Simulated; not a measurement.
# Current across vacuum gaps: V(100) / 4.0 Å vacuum / V(100) and others, part 2 of 2

The current across several gaps between the same faces, first V(100) / 4.0 Å vacuum / V(100).

unnamed code; plane-wave DFT, PBE, PAW files; density and current solved under bias between two reservoirs (Landauer), atoms on ideal sites; PAW set soft_1.

So far. Step 2 (The sweep at 4.0 Å): I/V at 0.4 V is 0.2822 G0 per cell. The conductance at 0 V is 1.3 times that: the 0 V transmission averaged over ±0.2 eV is 0.37; the step from there to 0.28 is the change of the transmission under bias.

## Step 3: Gap of 5.5 Å, plane to plane

The gap changes to 5.5 Å.

The cell differs from the one that the last finished run ended in (c 63.390 → 64.890 Å).

input.yaml

```yaml
crystal:
  lattice:
    - [3.026, 0.0, 0.0]
    - [0.0, 3.026, 0.0]
    - [0.0, 0.0, 64.89]
  atoms:
    - { symbol: V, position: [0.0, 0.0, 0.1078748652] }
    - { symbol: V, position: [0.5, 0.5, 0.1311912467] }
    - { symbol: V, position: [0.0, 0.0, 0.1545076283] }
    - { symbol: V, position: [0.5, 0.5, 0.1778240099] }
    - { symbol: V, position: [0.0, 0.0, 0.2011403914] }
    - { symbol: V, position: [0.5, 0.5, 0.224456773] }
    - { symbol: V, position: [0.0, 0.0, 0.2477731546] }
    - { symbol: V, position: [0.5, 0.5, 0.2710895361] }
    - { symbol: V, position: [0.0, 0.0, 0.2944059177] }
    - { symbol: V, position: [0.5, 0.5, 0.3177222993] }
    - { symbol: V, position: [0.0, 0.0, 0.3410386808] }
    - { symbol: V, position: [0.5, 0.5, 0.3643550624] }
    - { symbol: V, position: [0.0, 0.0, 0.387671444] }
    - { symbol: V, position: [0.5, 0.5, 0.4109878256] }
    - { symbol: V, position: [0.0, 0.0, 0.4343042071] }
    - { symbol: V, position: [0.5, 0.5, 0.4576205887] }
    - { symbol: V, position: [0.5, 0.5, 0.5423794113] }
    - { symbol: V, position: [0.0, 0.0, 0.5656957929] }
    - { symbol: V, position: [0.5, 0.5, 0.5890121744] }
    - { symbol: V, position: [0.0, 0.0, 0.612328556] }
    - { symbol: V, position: [0.5, 0.5, 0.6356449376] }
    - { symbol: V, position: [0.0, 0.0, 0.6589613192] }
    - { symbol: V, position: [0.5, 0.5, 0.6822777007] }
    - { symbol: V, position: [0.0, 0.0, 0.7055940823] }
    - { symbol: V, position: [0.5, 0.5, 0.7289104639] }
    - { symbol: V, position: [0.0, 0.0, 0.7522268454] }
    - { symbol: V, position: [0.5, 0.5, 0.775543227] }
    - { symbol: V, position: [0.0, 0.0, 0.7988596086] }
    - { symbol: V, position: [0.5, 0.5, 0.8221759901] }
    - { symbol: V, position: [0.0, 0.0, 0.8454923717] }
    - { symbol: V, position: [0.5, 0.5, 0.8688087533] }
    - { symbol: V, position: [0.0, 0.0, 0.8921251348] }
kpoints:
  mp_grid: { grid: [6, 6, 1] }
hamiltonian:
  xc: pbe
  pseudopotentials: { kind: paw, paw: { folder: soft_1 } }
scf:
  occupations: { method: fermi_dirac, width: 0.1 }
  max_iter: 80
output:
  current_voltage:
    leads: [[7, 9], [23, 25]]
    bias: [0.4, 0.8]
    kmesh: [14, 14]
    de: 0.036
    electrode_ends: [15, 16]
  write_potential: true
  write_density: true
  volumetric_format: npy
```

The run is started by

```
$ dft run input.yaml --threads 4 --pin off --max-ram 15360MiB --backend cpu --events-out ev --progress --plain --runs-dir out
```

Numbers of over 12 decimals in the logs are rounded to 6 here.

What it wrote:

```text
[...]
Crystal: 32 atoms, lattice volume = 594.177 Å³
Basis set: ecut = 420 eV, 11457 PW (Γ)
Bands: 250, of which v1, the nominal top of the filled ones, is band 208 counted from 1 (207 counted from 0)
Symmetry: 16 space group operations
[...]
k-points: 10 of 36
[...]
SCF iter   1: F=—  HF=-93218.789951 eV  |F-HF|=—  |Δ(HF+E_count)|=         —  Δρ=1.10e-1  dr2=1.55e3  ethr=3.10e-3  ⟨swp⟩=8.5  Hψ=10187  notcnv=0
[...]
SCF iter  17: F=-93191.823866 eV  HF=-93191.823866 eV  |F-HF|=8.31e-8  |Δ(HF+E_count)|=   6.14e-9  Δρ=1.26e-6  dr2=8.86e-8  ethr=2.40e-11  ⟨swp⟩=22.7  Hψ=11130  notcnv=0
SCF 1 converged in 17 iterations: F = -93191.823866 eV  dr2 = 8.86e-8
[...]
bias +0 V, iteration  1: dr2 2.40e-1 eV, mean Fermi level 11.1439 eV
bias +0 V, iteration  2: dr2 2.21e-3 eV, mean Fermi level 11.1450 eV
bias +0 V, iteration  3: dr2 6.89e-4 eV, mean Fermi level 11.1435 eV
bias +0 V, iteration  4: dr2 6.77e-5 eV, mean Fermi level 11.1444 eV
bias +0 V, iteration  5: dr2 2.78e-5 eV, mean Fermi level 11.1445 eV
bias +0 V, iteration  6: dr2 6.07e-6 eV, mean Fermi level 11.1445 eV
bias +0 V, iteration  7: dr2 1.91e-7 eV, mean Fermi level 11.1446 eV
bias +0 V, iteration  8: dr2 2.61e-8 eV, mean Fermi level 11.1446 eV
bias +0.4 V, iteration  1: dr2 2.13e3 eV, mean Fermi level 11.1608 eV
bias +0.4 V, iteration  2: dr2 2.50e2 eV, mean Fermi level 11.1477 eV
bias +0.4 V, iteration  3: dr2 2.80e1 eV, mean Fermi level 11.1420 eV
bias +0.4 V, iteration  4: dr2 5.97e-2 eV, mean Fermi level 11.1449 eV
bias +0.4 V, iteration  5: dr2 2.43e-3 eV, mean Fermi level 11.1448 eV
bias +0.4 V, iteration  6: dr2 2.42e-4 eV, mean Fermi level 11.1445 eV
bias +0.4 V, iteration  7: dr2 9.77e-5 eV, mean Fermi level 11.1443 eV
bias +0.4 V, iteration  8: dr2 5.49e-6 eV, mean Fermi level 11.1443 eV
bias +0.4 V, iteration  9: dr2 4.91e-7 eV, mean Fermi level 11.1442 eV
bias +0.4 V, iteration 10: dr2 4.15e-8 eV, mean Fermi level 11.1442 eV
bias +0.8 V, iteration  1: dr2 2.00e-1 eV, mean Fermi level 11.1442 eV
bias +0.8 V, iteration  2: dr2 4.69e-2 eV, mean Fermi level 11.1438 eV
bias +0.8 V, iteration  3: dr2 6.36e-3 eV, mean Fermi level 11.1434 eV
bias +0.8 V, iteration  4: dr2 1.31e-3 eV, mean Fermi level 11.1434 eV
bias +0.8 V, iteration  5: dr2 7.36e-5 eV, mean Fermi level 11.1434 eV
bias +0.8 V, iteration  6: dr2 3.15e-5 eV, mean Fermi level 11.1434 eV
bias +0.8 V, iteration  7: dr2 1.32e-5 eV, mean Fermi level 11.1434 eV
bias +0.8 V, iteration  8: dr2 2.66e-6 eV, mean Fermi level 11.1434 eV
bias +0.8 V, iteration  9: dr2 2.85e-7 eV, mean Fermi level 11.1434 eV
bias +0.8 V, iteration 10: dr2 7.96e-8 eV, mean Fermi level 11.1434 eV
transmission: 114 of 1080 steps passed
transmission: 218 of 1080 steps passed
[...]
transmission: 1080 of 1080 steps passed
[...]
SCF converged after 17 iterations
Free energy (F): -93191.823866 eV
[...]
Internal energy: -93190.003810 eV  (E = F + TS)
E sigma→0 (E₀):  -93190.913838 eV
Entropy (-TS):   -1.820056 eV (-56.877 meV/atom)
Fermi energy:    11.140572 eV
[...]
--- Band table (eV; the first three rows and the last of 10) ---
  k-point 0: bands = [... 204 lower, 11.5430, 11.5565, 11.5565, 11.5565, 11.5565, 11.5820, 11.5820, 11.6569, ... 38 higher]
  k-point 1: bands = [... 204 lower, 11.3170, 11.3282, 11.4117, 11.4159, 11.4553, 11.4554, 11.4840, 11.4851, ... 38 higher]
  k-point 2: bands = [... 204 lower, 11.2241, 11.2253, 11.3361, 11.3399, 11.3628, 11.3628, 11.3639, 11.3640, ... 38 higher]
  k-point 9: bands = [... 204 lower, 11.0337, 11.0337, 11.0352, 11.0352, 11.4605, 11.4605, 11.4625, 11.4625, ... 38 higher]
--- Current–voltage curve ---
[...]
electrodes : end at 29.70 and 35.19 Å
  density    : 499 bands, filled at a thermal energy of 1.000e-1 eV; current at 300 K
[...]
At 0 V the conductance is 7.6915e-6 S, 8.3999e13 S/m².
```

Run time: 12 min. Hardware: 4 threads of Intel Xeon Platinum 8488C (Sapphire Rapids), shared host; peak memory 8.3 GiB.

Numbers from this step:

| Property | Result |
| --- | --- |
| free energy | -93191.8239 eV |
| energy at zero smearing | -93190.9138 eV |
| Fermi energy | 11.14 eV |
| conductance at 0 V | 8.40e13 S/m² |
| conductance at 0 V per cell | 0.09927 G₀ |
| current at 0.4 V | 2.19e-6 A |
| voltage drop at 0.4 V | 0.3888 V |
| current at 0.8 V | 4.08e-6 A |
| voltage drop at 0.8 V | 0.7798 V |
| I/V at the lowest positive bias, per cell | 0.07070 G₀ |

Cell area 9.157 Å². The current through one cell, I by bias:

```csv
bias (V),"current through one cell, I (μA)"
0.000,0
0.400,2.19
0.800,4.08
```

Curves for up to five of the biases; the window between the two Fermi levels is ±V/2. The transmission per spin, zone mean by energy, zero at the mean Fermi level; read off at these points:

```csv
energy (eV),0 V,0.4 V,0.8 V
-0.684,-,-,0.0147
-0.612,-,-,0.0201
-0.540,-,-,0.0235
-0.504,-,-,0.0267
-0.432,-,0.0847,0.0263
-0.360,-,0.0464,0.0457
-0.288,0.0856,0.0664,0.0339
-0.216,0.0576,0.112,0.0440
-0.180,0.0544,0.0852,0.0465
-0.108,0.100,0.0586,0.115
-0.036,0.0937,0.0552,0.145
0.000,0.100,0.0465,0.0753
0.036,0.104,0.0744,0.0380
0.108,0.122,0.0735,0.0335
0.180,0.148,0.0490,0.0668
0.216,0.177,0.0563,0.0491
0.288,0.175,0.102,0.0827
0.360,-,0.126,0.102
0.432,-,0.116,0.103
0.504,-,-,0.124
0.540,-,-,0.139
0.612,-,-,0.161
0.684,-,-,0.0735
```

Open channels of the leads at 0 V, zone mean against energy, zero at the Fermi level:

```csv
energy (eV),channels left,channels right
-0.288,2.65,2.65
-0.252,2.83,2.83
-0.216,2.93,2.93
-0.180,2.81,2.81
-0.144,2.81,2.81
-0.108,2.73,2.73
-0.072,2.65,2.65
-0.036,2.59,2.59
0.000,2.51,2.51
0.036,2.34,2.34
0.072,2.30,2.30
0.108,2.28,2.28
0.144,2.12,2.12
0.180,2.08,2.08
0.216,1.91,1.91
0.252,1.83,1.83
0.288,1.69,1.69
```

Table of Hartree potential energy less that at 0 V, planar mean by z:

```csv
z (Å),0.4 V (eV),0.8 V (eV)
0,5.9e-4,3.0e-5
2,0.0847,0.169
4,0.165,0.331
6,0.204,0.408
8,0.199,0.399
10,0.200,0.399
12,0.199,0.399
14,0.199,0.398
16,0.198,0.396
18,0.196,0.392
20,0.195,0.388
22,0.195,0.386
24,0.194,0.379
26,0.193,0.384
28,0.178,0.366
30,0.181,0.377
32,0.0279,0.0779
34,-0.122,-0.250
36,-0.169,-0.342
38,-0.189,-0.382
40,-0.197,-0.398
42,-0.192,-0.394
44,-0.196,-0.398
46,-0.198,-0.398
48,-0.198,-0.398
50,-0.200,-0.400
52,-0.200,-0.400
54,-0.200,-0.401
56,-0.200,-0.401
58,-0.200,-0.401
60,-0.194,-0.390
62,-0.121,-0.243
64,-0.0370,-0.0751
```

I/V at 0.4 V is 0.07070 G0 per cell, against 0.2822 at 4 Å. The conductance at 0 V is 1.4 times that: the 0 V transmission averaged over ±0.2 eV is 0.10; the step from there to 0.071 is the change of the transmission under bias.

By hand for the two widest gaps: β = ln(0.282/0.0707) / (5.5 − 4) Å = 0.923 Å⁻¹, and ħ²β²/8m = 0.9525 eV Å² × β² = 0.811 eV.

## Step 4: Differences of the sweep at 4.0 Å

This step: plane-wave DFT, PBE, PAW files; density and current solved under bias between two reservoirs (Landauer), differences of the sweep; PAW set soft_1.

The dI/dV by differences by bias:

```csv
bias (V),dI/dV by differences (G0 a cell)
0.200,0.282
0.600,0.0684
```

## Step 5: Differences of the sweep at 5.5 Å

The dI/dV by differences by bias:

```csv
bias (V),dI/dV by differences (G0 a cell)
0.200,0.0707
0.600,0.0609
```

## Step 6: The decay with the gap

This step: plane-wave DFT, PBE, PAW files; density and current solved under bias between two reservoirs (Landauer), atoms on ideal sites; fit of ln against the gap; PAW set soft_1.

Conductance at 0 V against gap:

```csv
gap (Å),conductance at 0 V (S/m²)
4.000,3.2e14
5.500,8.4e13
```

Table of current at 0.8 V by gap:

```csv
gap (Å),current at 0.8 V (μA)
4.000,10.9
5.500,4.08
```

## Step 7: What came out

- I/V at 0.4 V, gap 4 Å: 0.2822 G0 per cell
- I/V at 0.4 V, gap 5.5 Å: 0.07070 G0 per cell
- decay constant β between the two widest gaps: 0.923 Å⁻¹
- apparent barrier ħ²β²/8m from the widest gaps: 0.811 eV

**Reading.** Between the two widest gaps the current (at 0.4 V) falls by a factor of 2.5 per ångström (β = 0.92 Å⁻¹), an apparent barrier of 0.81 eV. The gaps are counted from plane to plane of nuclei. That is far under a work function; overlap of the surface potentials can't be assumed to explain it, and resonant states of the two faces may carry the current. The conductance at 0 V is 1.3 times I/V at 4 Å and 1.4 times I/V at 5.5 Å. At 5.5 Å the 0 V transmission averaged over ±0.2 eV is 0.10; the step from there to 0.071 is the change of the transmission under bias. The decay is taken from the current. At 0.8 V the share of the bias that falls between the cuts in the two leads rises from 94 % at 4 Å to 97.5 % at 5.5 Å. On every other k-point the current at 5.5 Å differs by up to 30 % (at 0.4 V), so the mesh isn't converged.

[Logs are printed without paths, hosts, clocks, repeated set-up lines and the standing remarks that a program may print on its own settings, such as how far it seeks lower states.]

[Hosts, paths, dates, database ids (printed as entryN), source tags and the programs' standing remarks are cut or masked in the printed files.]
